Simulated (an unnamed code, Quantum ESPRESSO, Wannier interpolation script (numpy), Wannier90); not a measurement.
# 2H MnSe2 monolayer: intrinsic Hall effects, part 2 of 3

Aim: the intrinsic anomalous Hall and Nernst conductivities of 2H MnSe2 monolayer, and how far they are converged.

Quantum ESPRESSO and Wannier90; PBE, plane waves, spinors with spin–orbit coupling; Wannier interpolation.

So far. Step 4 (Self-consistent run): The run ends ferromagnetic, in the typed pattern.

**8. Wannier90**

Level of this step: PBE plane-wave DFT on spinors with spin-orbit coupling, PseudoDojo norm-conserving fully relativistic potentials; Wannier functions (Wannier90).

The subspace is chosen for smoothness across the zone with the frozen states kept; with no localisation steps the functions are the projections of the trial orbitals on that subspace.

w.win

```
num_wann = 28
num_bands = 94
exclude_bands = 1-28
dis_win_max = 21.83
dis_froz_max = 4.15
dis_num_iter = 40
dis_conv_tol = 1e-7
dis_mix_ratio = 0.8
num_iter = 0
conv_tol = 1e-6
conv_window = 4
num_print_cycles = 50
guiding_centres = true
spinors = true
spn_formatted = true
write_u_matrices = true
begin projections
f=-0.000000,-0.000000,0.500000:s;d
f=0.333333,0.666667,0.592834:s;p
f=0.333333,0.666667,0.407166:s;p
end projections
begin unit_cell_cart
ang
 3.35277894 -0.00000000 0.00000000
 -1.67638947 2.90359173 0.00000000
 0.00000000 0.00000000 16.35000000
end unit_cell_cart
begin atoms_frac
Mn -0.00000000 -0.00000000 0.50000000
Se 0.33333333 0.66666667 0.59283365
Se 0.33333333 0.66666667 0.40716635
end atoms_frac
mp_grid = 5 5 1
begin kpoints
 0.0000000000 0.0000000000 0.0000000000
 0.0000000000 0.2000000000 0.0000000000
 0.0000000000 0.4000000000 0.0000000000
 ... (the rest of the uniform mesh)
end kpoints
```

Command:

```sh
$ OMP_NUM_THREADS=1 mpirun -n 4 wannier90.x w > wannier90.out
```

Output:

```text
[excerpt: banners, tables of k-points and intermediate centres left out]
                                    SYSTEM
                                    ------
                              Lattice Vectors (Ang)
                    a_1     3.352779  -0.000000   0.000000
                    a_2    -1.676389   2.903592   0.000000
                    a_3     0.000000   0.000000  16.350000
                   Unit Cell Volume:     159.16890  (Ang^3)
                        Reciprocal-Space Vectors (Ang^-1)
                    b_1     1.874023   1.081968  -0.000000
                    b_2     0.000000   2.163936  -0.000000
                    b_3    -0.000000  -0.000000   0.384293
 *----------------------------------------------------------------------------*
 |   Site       Fractional Coordinate          Cartesian Coordinate (Ang)     |
 +----------------------------------------------------------------------------+
 | mn   1   0.00000   0.00000   0.50000   |    0.00000   0.00000   8.17500    |
 | se   1   0.33333   0.66667   0.59283   |   -0.00000   1.93573   9.69283    |
 | se   2   0.33333   0.66667   0.40717   |   -0.00000   1.93573   6.65717    |
 *----------------------------------------------------------------------------*
                                ------------
[... cut ...]
  WF centre and spread   10  (  0.000000, -0.051137,  8.175000 )     0.92656429
  WF centre and spread   11  ( -0.000000,  0.028081,  8.175000 )     0.67863103
  WF centre and spread   12  ( -0.000000,  0.051207,  8.175000 )     0.92657155
  WF centre and spread   13  ( -0.000016,  1.935737,  9.671506 )     1.14430235
  WF centre and spread   14  ( -0.000016,  1.935737,  9.671439 )     1.14735970
  WF centre and spread   15  ( -0.000002,  1.935729,  9.709400 )     1.93544016
  WF centre and spread   16  ( -0.000002,  1.935729,  9.727444 )     1.92861301
  WF centre and spread   17  (  0.000014,  1.943353,  9.637187 )     1.85243474
  WF centre and spread   18  (  0.000014,  1.939628,  9.659939 )     1.81741161
  WF centre and spread   19  ( -0.000001,  1.927864,  9.637190 )     1.85243761
  WF centre and spread   20  ( -0.000001,  1.931695,  9.659941 )     1.81741468
  WF centre and spread   21  ( -0.000016,  1.935737,  6.678494 )     1.14430235
  WF centre and spread   22  ( -0.000016,  1.935737,  6.678561 )     1.14735970
  WF centre and spread   23  ( -0.000002,  1.935729,  6.640600 )     1.93544016
  WF centre and spread   24  ( -0.000002,  1.935729,  6.622556 )     1.92861301
  WF centre and spread   25  (  0.000014,  1.943353,  6.712813 )     1.85243474
  WF centre and spread   26  (  0.000014,  1.939628,  6.690061 )     1.81741161
  WF centre and spread   27  ( -0.000001,  1.927864,  6.712810 )     1.85243761
  WF centre and spread   28  ( -0.000001,  1.931695,  6.690059 )     1.81741467
  Sum of centres and spreads ( -0.000089, 30.971201,228.900000 )    39.03137113
         Spreads (Ang^2)       Omega I      =    28.659416022
        ================       Omega D      =     0.036371999
                               Omega OD     =    10.335583223
    Final Spread (Ang^2)       Omega Total  =    39.031371245
 Writing checkpoint file w.chk... done
 *---------------------------------------------------------------------------*
 |                               PLOTTING                                    |
 *---------------------------------------------------------------------------*
 *===========================================================================*
 *===========================================================================*
 All done: wannier90 exiting
```

Wannier90's subspace iteration was stopped at its cap, which is common practice; the check of the interpolation is the first test of the model.

Numbers from this step:

```
gauge-invariant spread : 28.66 Å²
diagonal spread        : 0.03637 Å²
off-diagonal spread    : 10.34 Å²
total spread           : 39.03 Å²
```

**9. Check of the interpolation**

Before any sum the model is held against the path.

w.win

```
(the same file with)
geninterp = true
```

Command:

```sh
$ OMP_NUM_THREADS=1 postw90.x w > geninterp.out
```

Output:

```text
[excerpt: banners, tables of k-points and intermediate centres left out]
                                    SYSTEM
                                    ------
                              Lattice Vectors (Ang)
                    a_1     3.352779  -0.000000   0.000000
                    a_2    -1.676389   2.903592   0.000000
                    a_3     0.000000   0.000000  16.350000
                   Unit Cell Volume:     159.16890  (Ang^3)
                        Reciprocal-Space Vectors (Ang^-1)
                    b_1     1.874023   1.081968  -0.000000
                    b_2     0.000000   2.163936  -0.000000
                    b_3    -0.000000  -0.000000   0.384293
 *----------------------------------------------------------------------------*
 |   Site       Fractional Coordinate          Cartesian Coordinate (Ang)     |
 +----------------------------------------------------------------------------+
 | mn   1   0.00000   0.00000   0.50000   |    0.00000   0.00000   8.17500    |
 | se   1   0.33333   0.66667   0.59283   |   -0.00000   1.93573   9.69283    |
 | se   2   0.33333   0.66667   0.40717   |   -0.00000   1.93573   6.65717    |
 *----------------------------------------------------------------------------*
 *-------------------------------- POSTW90 -----------------------------------*
 |  Number of Wannier Functions               :                28             |
 |  Number of electrons per state             :                 1             |
 |  Scissor shift applied to conduction bands :             0.000             |
 |  Number of valence bands                   :       not defined             |
 |  Fermi energy (eV)                         :             0.000             |
 |  Output verbosity (1=low, 5=high)          :                 1             |
[... cut ...]
 *----------------------------------------------------------------------------*
 *----------------------------------------------------------------------------*
 *------------------------Generic Band Interpolation--------------------------*
 |  Compute Properties at given k-points      :                 T             |
 |  Calculate band gradients                  :                 F             |
 |  Write data into a single file             :                 T             |
 *----------------------------------------------------------------------------*
 *---------------------------------- K-MESH ----------------------------------*
 +----------------------------------------------------------------------------+
 |                    Distance to Nearest-Neighbour Shells                    |
 |                    ------------------------------------                    |
 |          Shell             Distance (Ang^-1)          Multiplicity         |
 |          -----             -----------------          ------------         |
 +----------------------------------------------------------------------------+
 | The b-vectors are chosen automatically                                     |
 | The following shells are used:                       1,  2                 |
 +----------------------------------------------------------------------------+
 |                        Shell   # Nearest-Neighbours                        |
 |                        -----   --------------------                        |
 |                          1               2                                 |
 |                          2               6                                 |
 +----------------------------------------------------------------------------+
 | Completeness relation is fully satisfied [Eq. (B1), PRB 56, 12847 (1997)]  |
 +----------------------------------------------------------------------------+
 |                  b_k Vectors (Ang^-1) and Weights (Ang^2)                  |
 |                  ----------------------------------------                  |
 |            No.         b_k(x)      b_k(y)      b_k(z)        w_b           |
 |            ---        --------------------------------     --------        |
 +----------------------------------------------------------------------------+
 |                           b_k Directions (Ang^-1)                          |
 |                           -----------------------                          |
 |            No.           x           y           z                         |
 |            ---        --------------------------------                     |
 +----------------------------------------------------------------------------+
 Reading restart information from file w.chk :
 written on   at 23:23:19 ... done
 *---------------------------------------------------------------------------*
 |                      Generic Band Interpolation routines                  |
 *---------------------------------------------------------------------------*
 |                                All done.                                  |
 *---------------------------------------------------------------------------*
 *===========================================================================*
 *===========================================================================*
 All done: postw90 exiting
```

Wannier model against the run's bands. The electronic bands at the labelled points (eV, zero at the Fermi level; # counts the bands kept):

```tsv
point	#12	#13	#14	#15	#16	#17	#18	#19
Γ	-1.29	-1.15	0.48	1.34	1.46	1.59	1.78	1.85
halfway	-1.54	-1.51	-0.60	0.03	0.25	0.31	1.41	1.57
M	-1.58	-1.56	-1.29	-0.91	-0.24	1.26	1.38	1.48
halfway	-2.16	-1.69	-1.54	-0.76	0.11	0.76	1.20	1.48
K	-2.03	-1.92	-1.62	-0.60	0.20	0.37	1.00	1.53
halfway	-1.51	-1.30	-0.68	-0.39	0.01	0.23	1.25	1.41
Γ	-1.29	-1.15	0.48	1.34	1.46	1.59	1.78	1.85
```

The same for DFT:

```tsv
point	#12	#13	#14	#15	#16	#17	#18	#19
Γ	-1.29	-1.15	0.48	1.34	1.46	1.59	1.78	1.85
M	-1.60	-1.57	-1.29	-0.94	-0.26	1.25	1.39	1.47
K	-2.02	-1.92	-1.62	-0.56	0.26	0.37	1.01	1.57
Γ	-1.29	-1.15	0.48	1.34	1.46	1.59	1.78	1.85
```

Numbers from this step:

| Item | Value |
| --- | --- |
| miss along the path near the Fermi energy, r.m.s. | 0.0177 eV |
| miss along the path near the Fermi energy, largest | 0.062 eV |

**10. Hall conductivity by postw90**

postw90 sums the same curvature point by point at zero temperature, here on a coarse mesh as a check of size and sign.

w.win

```
(the same file with)
berry = true
berry_task = ahc
berry_kmesh = 55 55 1
berry_curv_adpt_kmesh = 3
berry_curv_adpt_kmesh_thresh = 100
fermi_energy_min = 0.1540
fermi_energy_max = 2.1540
fermi_energy_step = 0.1
```

Command:

```sh
$ OMP_NUM_THREADS=1 mpirun -n 4 postw90.x w > ahc.out
```

Output:

```text
[excerpt: banners, tables of k-points and intermediate centres left out]
                                    SYSTEM
                                    ------
                              Lattice Vectors (Ang)
                    a_1     3.352779  -0.000000   0.000000
                    a_2    -1.676389   2.903592   0.000000
                    a_3     0.000000   0.000000  16.350000
                   Unit Cell Volume:     159.16890  (Ang^3)
                        Reciprocal-Space Vectors (Ang^-1)
                    b_1     1.874023   1.081968  -0.000000
                    b_2     0.000000   2.163936  -0.000000
                    b_3    -0.000000  -0.000000   0.384293
 *----------------------------------------------------------------------------*
 |   Site       Fractional Coordinate          Cartesian Coordinate (Ang)     |
 +----------------------------------------------------------------------------+
 | mn   1   0.00000   0.00000   0.50000   |    0.00000   0.00000   8.17500    |
 | se   1   0.33333   0.66667   0.59283   |   -0.00000   1.93573   9.69283    |
 | se   2   0.33333   0.66667   0.40717   |   -0.00000   1.93573   6.65717    |
 *----------------------------------------------------------------------------*
 *-------------------------------- POSTW90 -----------------------------------*
 |  Number of Wannier Functions               :                28             |
 |  Number of electrons per state             :                 1             |
 |  Scissor shift applied to conduction bands :             0.000             |
 |  Number of valence bands                   :       not defined             |
 |  Fermi energy     :      21 steps from    0.154 to    2.154 eV             |
 |  Output verbosity (1=low, 5=high)          :                 1             |
[... cut ...]
 ==========    -0.0000     0.0000   -24.0922
 Fermi energy (ev):    1.1540
  Points triggering refinement:    0( 0.00%)
 AHC (S/cm)       x          y          z
 ==========    -0.0000     0.0000   -35.2443
 Fermi energy (ev):    1.2540
  Points triggering refinement:    0( 0.00%)
 AHC (S/cm)       x          y          z
 ==========     0.0000    -0.0000  -114.7525
 Fermi energy (ev):    1.3540
  Points triggering refinement:    0( 0.00%)
 AHC (S/cm)       x          y          z
 ==========     0.0000    -0.0000   -74.1711
 Fermi energy (ev):    1.4540
  Points triggering refinement:    6( 0.20%)
 AHC (S/cm)       x          y          z
 ==========     0.0000     0.0000    83.4270
 Fermi energy (ev):    1.5540
  Points triggering refinement:    0( 0.00%)
 AHC (S/cm)       x          y          z
 ==========     0.0000    -0.0000   -74.4149
 Fermi energy (ev):    1.6540
  Points triggering refinement:    0( 0.00%)
 AHC (S/cm)       x          y          z
 ==========     0.0000    -0.0000   -67.2233
 Fermi energy (ev):    1.7540
  Points triggering refinement:    0( 0.00%)
 AHC (S/cm)       x          y          z
 ==========     0.0000    -0.0000   -88.2912
 Fermi energy (ev):    1.8540
  Points triggering refinement:    0( 0.00%)
 AHC (S/cm)       x          y          z
 ==========     0.0000    -0.0000  -110.2609
 Fermi energy (ev):    1.9540
  Points triggering refinement:    0( 0.00%)
 AHC (S/cm)       x          y          z
 ==========     0.0000     0.0000  -126.5827
 Fermi energy (ev):    2.0540
  Points triggering refinement:    0( 0.00%)
 AHC (S/cm)       x          y          z
 ==========    -0.0000     0.0000  -148.7465
 Fermi energy (ev):    2.1540
  Points triggering refinement:    0( 0.00%)
 AHC (S/cm)       x          y          z
 ==========    -0.0000     0.0000  -177.4311
 *===========================================================================*
 *===========================================================================*
 All done: postw90 exiting
```

T = 0 K, mesh [55, 55, 1]. The anomalous Hall conductivity, xy by shift of the Fermi energy, zero at the Fermi energy typed for the model:

```tsv
shift of the Fermi energy (eV)	anomalous Hall conductivity, xy (e²/h)
-1.000	0.021
-0.900	0.078
-0.800	0.144
-0.700	-0.128
-0.600	0.089
-0.500	-0.014
-0.400	-0.005
-0.300	-0.005
-0.200	-0.062
-0.100	-0.102
0.000	-0.149
0.100	-0.485
0.200	-0.313
0.300	0.352
0.400	-0.314
0.500	-0.284
0.600	-0.373
0.700	-0.466
0.800	-0.534
0.900	-0.628
1.000	-0.749
```

The scan is centred on the Fermi energy typed for the model. At zero temperature and on this coarse mesh it is a rough check: at zero shift it gives -0.149 against -0.145 from the script's dense sum.

[end of part 2 of 3]

[Logs and program files are shortened in this print: banners, set-up blocks, solver, clock and traceback lines can be left out without a mark of their own.]

[Logs are printed without paths, hosts, clocks, repeated set-up lines and the standing remarks that a program may print on its own settings, such as how far it seeks lower states.]

[Hosts, paths, dates, database ids (printed as entryN), source tags and the programs' standing remarks are cut or masked in the printed files.]

[Where a cell is said to come from a database of computed structures, the database is the Materials Project.]

[Lattice constants of own cells that a recipe calls measured were typed without a cited source.]

[This study's Quantum ESPRESSO runs used version 7.5.]
